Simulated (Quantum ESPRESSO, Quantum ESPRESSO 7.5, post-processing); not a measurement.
**1T-NiTe2, 1 layer: vacuum convergence**

Wanted: the cheapest sound input for 1T-NiTe2, 1 layer, from a series that sets result against time.

Method: plane-wave DFT, PBE, PseudoDojo norm-conserving pseudopotentials, in Quantum ESPRESSO 7.5.

Report form: the programs' logs are mostly left out.

## Step 1: The starting structure

The cell holds 3 atoms: 2 Te and 1 Ni. Cell: a = 3.780 Å, b = 3.780 Å, c = 26.504 Å, α = 90.0°, β = 90.0°, γ = 120.0°. It derives from NiTe2. Vacuum lies along c.

This run has no spin polarisation, although Ni can carry a moment. A spin-polarised state was not tried and may lie lower.

## Step 2: Ground state: 24 Å of vacuum

The first run is the reference of the series.

The input, c0.in:

```
&control
  prefix = 'c0'
  outdir = './out'
  pseudo_dir = './pseudo'
  calculation = 'scf'
  tprnfor = .true.
/
&system
  ibrav = 0
  nat = 3
  ntyp = 2
  ecutwfc = 90
  ecutrho = 360
  occupations = 'smearing'
  smearing = 'fd'
  degauss = 0.004
/
&electrons
  conv_thr = 1e-07
  mixing_beta = 0.4
  electron_maxstep = 120
  mixing_mode = 'local-TF'
/
ATOMIC_SPECIES
  Te  127.6000  Te.dojo-sr-pbe-0.4.1-standard.upf
  Ni  58.6934  Ni.dojo-sr-pbe-0.4.1-standard.upf
CELL_PARAMETERS angstrom
  3.78000000000000 0.00000000000000 0.00000000000000
  -1.89000000000000 3.27357602630518 0.00000000000000
  0.00000000000000 0.00000000000000 26.50396166104835
ATOMIC_POSITIONS crystal
  Te  0.666666666667 0.333333333333 0.452762502205
  Ni  0.000000000000 0.000000000000 0.500000000000
  Te  0.333333333333 0.666666666667 0.547237497795
K_POINTS automatic
  6 6 1 0 0 0
```

Started as:

```bash
$ OMP_NUM_THREADS=1 mpirun -n 4 pw.x -nk 2 -in c0.in > c0.out
```

Elapsed: 67 s, on 4 MPI ranks of Arm Neoverse V1, shared host; peak memory 0.76 GiB; 4.5 min of CPU time.

Numbers from this step:

| Item | Value |
| --- | --- |
| free energy | -10272.7239 eV |
| energy at zero smearing | -10272.7150 eV |
| Fermi energy | -0.6827 eV |
| valence top, on the run's zero | -0.6802 eV |
| conduction bottom, on the run's zero | -0.5452 eV |
| gap by band count | 0.1350 eV |

The program's own clock; routines nest. Time by routine:

```
     routine  wall time (s)  calls
       PWSCF          66.29      1
   electrons           64.3      1
     c_bands          43.42     15
     cegterg          41.64     60
        fftw          35.63  10738
       h_psi          35.52    392
    vloc_psi          31.84    392
     mix_rho          11.91     15
        ffts           7.32   1605
    sum_band            7.2     15
      calbec           1.94    408
  add_vuspsi           1.81    392
h_psi:calbec           1.76    392
    v_of_rho           1.55     16
```

The run needed 15 iterations to bring the estimated error under 1e-07 Ry; the largest force on any atom, held or free, is 1.15 eV/Å.

## Step 3: Potential by pp.x

The vacuum level is read from the electrostatic potential (plot_num = 11), averaged over planes.

The input, c0.pot.in:

```
&inputpp
  prefix = 'c0'
  outdir = './out'
  filplot = 'c0.pot.dat'
  plot_num = 11
/
```

Started as:

```bash
$ OMP_NUM_THREADS=1 mpirun -n 4 pp.x -in c0.pot.in > c0.pot.out
```

The job ended after 1.1 s (4 MPI ranks; peak memory 0.09 GiB).

Read from the output:

| Property | Result |
| --- | --- |
| potential in the middle of the vacuum, over the valence top | 4.279 eV |

Electrostatic potential energy of an electron; zero at the highest filled level of the SCF mesh. The potential energy, planar mean by z:

z (Å), potential energy, planar mean (eV) and a bar from the least value:
```
        0        4.3 ##############################
        1        4.3 ##############################
        2        4.3 ##############################
        3        4.3 ##############################
        4        4.3 ##############################
        5        4.3 ##############################
        6        4.3 ##############################
        7        4.3 ##############################
        8        4.3 ##############################
        9        4.3 ##############################
       10        4.0 ##############################
       11        0.6 ########################
       12      -14.2 
       13      -11.0 #####
       14      -10.0 #######
       15       -7.6 ###########
       16        3.3 ############################
       17        4.2 ##############################
       18        4.3 ##############################
       19        4.3 ##############################
       20        4.3 ##############################
       21        4.3 ##############################
       22        4.3 ##############################
       23        4.3 ##############################
       24        4.3 ##############################
       25        4.3 ##############################
       26        4.3 ##############################
```

Inside the slab this potential holds the local part of the pseudopotentials, which can be repulsive at the nuclei; only its value in the vacuum has a meaning of its own.

## Step 4: Self-consistent run: 18 Å of vacuum

c2.in, as its differences from the input of step 2:

```diff
@@ -1,3 +1,3 @@
 &control
-  prefix = 'c0'
+  prefix = 'c2'
   outdir = './out'
@@ -29,7 +29,7 @@
   -1.89000000000000 3.27357602630518 0.00000000000000
-  0.00000000000000 0.00000000000000 26.50396166104835
+  0.00000000000000 0.00000000000000 20.50396166104835
 ATOMIC_POSITIONS crystal
-  Te  0.666666666667 0.333333333333 0.452762502205
+  Te  0.666666666667 0.333333333333 0.438939564401
   Ni  0.000000000000 0.000000000000 0.500000000000
-  Te  0.333333333333 0.666666666667 0.547237497795
+  Te  0.333333333333 0.666666666667 0.561060435599
 K_POINTS automatic
```

Started as:

```bash
$ OMP_NUM_THREADS=1 mpirun -n 4 pw.x -nk 2 -in c2.in > c2.out
```

Elapsed: 47 s, on 4 MPI ranks; peak memory 0.62 GiB; 3.2 min of CPU time.

This step gave:

- Fermi energy: 0.3707 eV
- valence top, on the run's zero: 0.3730 eV
- conduction bottom, on the run's zero: 0.5083 eV
- gap by band count: 0.1352 eV

The program's own clock; routines nest. Time by routine:

```
     routine  wall time (s)  calls
       PWSCF           46.8      1
   electrons          45.21      1
     c_bands          30.96     14
     cegterg          29.38     56
       h_psi          24.83    336
        fftw          24.77  10084
    vloc_psi          22.11    336
     mix_rho           7.99     14
    sum_band           4.94     14
        ffts           4.81   1431
      calbec           1.44    352
  add_vuspsi           1.33    336
h_psi:calbec            1.3    336
    init_run           1.18      1
```

## Step 5: Potential by pp.x

The input, c2.pot.in:

```
&inputpp
  prefix = 'c2'
  outdir = './out'
  filplot = 'c2.pot.dat'
  plot_num = 11
/
```

Started as:

```bash
$ OMP_NUM_THREADS=1 mpirun -n 4 pp.x -in c2.pot.in > c2.pot.out
```

It took 0.99 s on 4 MPI ranks; peak memory 0.14 GiB.

Counted from each run's own zero (the valence top), the vacuum level differs from the first run's by -0 meV.

## Step 6: Self-consistent run: 14 Å of vacuum

c4.in, as its differences from the input of step 4:

```diff
@@ -1,3 +1,3 @@
 &control
-  prefix = 'c2'
+  prefix = 'c4'
   outdir = './out'
@@ -29,7 +29,7 @@
   -1.89000000000000 3.27357602630518 0.00000000000000
-  0.00000000000000 0.00000000000000 20.50396166104835
+  0.00000000000000 0.00000000000000 16.50396166104835
 ATOMIC_POSITIONS crystal
-  Te  0.666666666667 0.333333333333 0.438939564401
+  Te  0.666666666667 0.333333333333 0.424140587803
   Ni  0.000000000000 0.000000000000 0.500000000000
-  Te  0.333333333333 0.666666666667 0.561060435599
+  Te  0.333333333333 0.666666666667 0.575859412197
 K_POINTS automatic
```

Started as:

```bash
$ OMP_NUM_THREADS=1 mpirun -n 4 pw.x -nk 2 -in c4.in > c4.out
```

Run time: 34 s. Hardware: 4 MPI ranks; peak memory 0.52 GiB.

Numbers from this step:

| Item | Value |
| --- | --- |
| Fermi energy | 1.498 eV |
| valence top, on the run's zero | 1.501 eV |
| conduction bottom, on the run's zero | 1.636 eV |
| gap by band count | 0.1351 eV |

The program's own clock; routines nest. Time by routine:

```
     routine  wall time (s)  calls
       PWSCF          33.27      1
   electrons          31.95      1
     c_bands          21.95     13
     cegterg             21     52
        fftw          17.94   9096
       h_psi          17.87    277
    vloc_psi          15.93    277
     mix_rho           5.32     13
    sum_band           3.68     13
        ffts           3.17   1191
      calbec           1.04    293
    init_run           0.98      1
  add_vuspsi           0.95    277
h_psi:calbec           0.93    277
```

## Step 7: Potential by pp.x

The input, c4.pot.in:

```
&inputpp
  prefix = 'c4'
  outdir = './out'
  filplot = 'c4.pot.dat'
  plot_num = 11
/
```

Started as:

```bash
$ OMP_NUM_THREADS=1 mpirun -n 4 pp.x -in c4.pot.in > c4.pot.out
```

It took 0.93 s on 4 MPI ranks; peak memory 0.14 GiB.

Counted from each run's own zero (the valence top), the vacuum level differs from the first run's by -0 meV.

## Step 8: Ground state: 12 Å of vacuum

c6.in, as its differences from the input of step 6:

```diff
@@ -1,3 +1,3 @@
 &control
-  prefix = 'c4'
+  prefix = 'c6'
   outdir = './out'
@@ -29,7 +29,7 @@
   -1.89000000000000 3.27357602630518 0.00000000000000
-  0.00000000000000 0.00000000000000 16.50396166104835
+  0.00000000000000 0.00000000000000 14.50396166104835
 ATOMIC_POSITIONS crystal
-  Te  0.666666666667 0.333333333333 0.424140587803
+  Te  0.666666666667 0.333333333333 0.413680078603
   Ni  0.000000000000 0.000000000000 0.500000000000
-  Te  0.333333333333 0.666666666667 0.575859412197
+  Te  0.333333333333 0.666666666667 0.586319921397
 K_POINTS automatic
```

Started as:

```bash
$ OMP_NUM_THREADS=1 mpirun -n 4 pw.x -nk 2 -in c6.in > c6.out
```

It took 29 s on 4 MPI ranks; peak memory 0.49 GiB.

Numbers from this step:

```
free energy                          : -10272.7238 eV
energy at zero smearing              : -10272.7149 eV
Fermi energy                         : 2.296 eV
valence top, on the run's zero       : 2.298 eV
conduction bottom, on the run's zero : 2.434 eV
```

The program's own clock; routines nest. Time by routine:

```
   routine  wall time (s)  calls
     PWSCF          28.45      1
 electrons           27.2      1
   c_bands          18.91     12
   cegterg          17.89     48
      fftw          15.51   8304
     h_psi          15.38    231
  vloc_psi          13.78    231
   mix_rho            4.2     12
  sum_band           3.18     12
      ffts           2.54   1011
  init_run           0.93      1
    calbec           0.88    247
  v_of_rho           0.82     13
add_vuspsi           0.78    231
```

## Step 9: Electrostatic potential

The input, c6.pot.in:

```
&inputpp
  prefix = 'c6'
  outdir = './out'
  filplot = 'c6.pot.dat'
  plot_num = 11
/
```

Started as:

```bash
$ OMP_NUM_THREADS=1 mpirun -n 4 pp.x -in c6.pot.in > c6.pot.out
```

It took 0.91 s on 4 MPI ranks; peak memory 0.14 GiB.

Read from the output:

- potential in the middle of the vacuum, over the valence top: 4.278 eV

Counted from each run's own zero (the valence top), the vacuum level differs from the first run's by -2 meV.

## Step 10: SCF with pw.x: 10 Å of vacuum

c8.in, as its differences from the input of step 8:

```diff
@@ -1,3 +1,3 @@
 &control
-  prefix = 'c6'
+  prefix = 'c8'
   outdir = './out'
@@ -29,7 +29,7 @@
   -1.89000000000000 3.27357602630518 0.00000000000000
-  0.00000000000000 0.00000000000000 14.50396166104835
+  0.00000000000000 0.00000000000000 12.50396166104835
 ATOMIC_POSITIONS crystal
-  Te  0.666666666667 0.333333333333 0.413680078603
+  Te  0.666666666667 0.333333333333 0.399873267012
   Ni  0.000000000000 0.000000000000 0.500000000000
-  Te  0.333333333333 0.666666666667 0.586319921397
+  Te  0.333333333333 0.666666666667 0.600126732988
 K_POINTS automatic
```

Started as:

```bash
$ OMP_NUM_THREADS=1 mpirun -n 4 pw.x -nk 2 -in c8.in > c8.out
```

Elapsed: 23 s, on 4 MPI ranks; peak memory 0.43 GiB.

Numbers from this step:

| Item | Value |
| --- | --- |
| free energy | -10272.7230 eV |
| energy at zero smearing | -10272.7141 eV |
| Fermi energy | 3.352 eV |
| valence top, on the run's zero | 3.354 eV |
| conduction bottom, on the run's zero | 3.489 eV |
| gap by band count | 0.1347 eV |

The program's own clock; routines nest. Time by routine:

```
     routine  wall time (s)  calls
       PWSCF          22.95      1
   electrons          21.88      1
     c_bands          15.23     12
     cegterg          14.19     48
        fftw          12.11   8186
       h_psi          12.08    201
    vloc_psi          10.74    201
     mix_rho           3.36     12
    sum_band           2.54     12
        ffts           1.97    991
    init_run           0.78      1
      calbec           0.74    217
    v_of_rho           0.67     13
h_psi:calbec           0.65    201
```

## Step 11: Electrostatic potential

The input, c8.pot.in:

```
&inputpp
  prefix = 'c8'
  outdir = './out'
  filplot = 'c8.pot.dat'
  plot_num = 11
/
```

Started as:

```bash
$ OMP_NUM_THREADS=1 mpirun -n 4 pp.x -in c8.pot.in > c8.pot.out
```

Run time: 0.86 s. Hardware: 4 MPI ranks; peak memory 0.14 GiB; 3.1 s of CPU time.

Read from the output:

| Quantity | Value |
| --- | --- |
| potential in the middle of the vacuum, over the valence top | 4.268 eV |

Counted from each run's own zero (the valence top), the vacuum level differs from the first run's by -11 meV.

## Step 12: SCF with pw.x: 8 Å of vacuum

c10.in, as its differences from the input of step 10:

```diff
@@ -1,3 +1,3 @@
 &control
-  prefix = 'c8'
+  prefix = 'c10'
   outdir = './out'
@@ -29,7 +29,7 @@
   -1.89000000000000 3.27357602630518 0.00000000000000
-  0.00000000000000 0.00000000000000 12.50396166104835
+  0.00000000000000 0.00000000000000 10.50396166104835
 ATOMIC_POSITIONS crystal
-  Te  0.666666666667 0.333333333333 0.399873267012
+  Te  0.666666666667 0.333333333333 0.380808701429
   Ni  0.000000000000 0.000000000000 0.500000000000
-  Te  0.333333333333 0.666666666667 0.600126732988
+  Te  0.333333333333 0.666666666667 0.619191298571
 K_POINTS automatic
```

Started as:

```bash
$ OMP_NUM_THREADS=1 mpirun -n 4 pw.x -nk 2 -in c10.in > c10.out
```

The job ended after 19 s (4 MPI ranks; peak memory 0.39 GiB; 76 s of CPU time).

Read from the output:

| Quantity | Value |
| --- | --- |
| free energy | -10272.7180 eV |
| energy at zero smearing | -10272.7089 eV |
| Fermi energy | 4.814 eV |
| valence top, on the run's zero | 4.818 eV |
| conduction bottom, on the run's zero | 4.951 eV |
| gap by band count | 0.1326 eV |

The program's own clock; routines nest. Time by routine:

```
     routine  wall time (s)  calls
       PWSCF          18.45      1
   electrons          17.52      1
     c_bands          12.53     12
     cegterg          11.86     48
        fftw          10.13   8174
       h_psi           10.1    188
    vloc_psi           8.97    188
     mix_rho           2.23     12
    sum_band           2.13     12
        ffts           1.29    785
    init_run           0.68      1
      calbec           0.62    204
    v_of_rho           0.58     13
h_psi:calbec           0.55    188
```

## Step 13: Potential by pp.x

The input, c10.pot.in:

```
&inputpp
  prefix = 'c10'
  outdir = './out'
  filplot = 'c10.pot.dat'
  plot_num = 11
/
```

Started as:

```bash
$ OMP_NUM_THREADS=1 mpirun -n 4 pp.x -in c10.pot.in > c10.pot.out
```

It took 0.82 s on 4 MPI ranks; peak memory 0.14 GiB.

This step gave:

```
potential in the middle of the vacuum, over the valence top : 4.232 eV
```

Counted from each run's own zero (the valence top), the vacuum level differs from the first run's by -48 meV.

## Step 14: The series side by side

All levels:

```
         level  vacuum level over the valence top (eV)  its change from the first (meV)  energy from the first (meV an atom)  SCF iterations  wall time (s)  peak memory (GiB)  CPU time (s)
24 Å of vacuum                                   4.279                                0                                    0              15          66.85               0.76           267
18 Å of vacuum                                   4.279                         -0.07782                             0.003039              14          47.33               0.62           189
14 Å of vacuum                                   4.279                           -0.141                              0.00542              13           33.8               0.52         134.9
12 Å of vacuum                                   4.278                           -1.808                              0.03556              12          28.98               0.49         115.6
10 Å of vacuum                                   4.268                           -11.43                               0.2968              12          23.48               0.43         93.64
 8 Å of vacuum                                   4.232                           -47.87                                2.032              12          18.99               0.39         75.66
```

## Step 15: Results

```yaml
vacuum_level_over_the_valence_top_24_a_of_vacuum: 4.279 eV
cheapest_step_of_the_main_series_that_with_all_steps_before_it_keeps_the_vacuum_level_within_20_mev_of_the_first: 10 Å of vacuum: -11 meV, 94 s of CPU time against 4.5 min
setting_with_the_largest_shift_of_the_level: 8 Å of vacuum: -48 meV
```

The cheapest step of the main series that, with all steps before it, keeps the vacuum level within 20 meV of the first is 10 Å of vacuum: -11 meV, 94 s of CPU time against 4.5 min. Over the series the energy moves by up to 2.03 meV an atom and the vacuum level by up to 48 meV. The level is read in the middle of the vacuum, where a short gap still holds the tails of both faces. The times come from a shared host and are rough. Peak memory is sampled during the run and can miss the peak. The geometry is as built, not relaxed.

[Logs are printed without paths, hosts, clocks, repeated set-up lines and the standing remarks that a program may print on its own settings, such as how far it seeks lower states.]

[Hosts, paths, dates, database ids (printed as entryN), source tags and the programs' standing remarks are cut or masked in the printed files.]

[Maps of the electrostatic potential energy from the unnamed code leave out the sawtooth potential of an applied field or a dipole correction, so their vacuum need not be flat; planar profiles and work functions include it.]
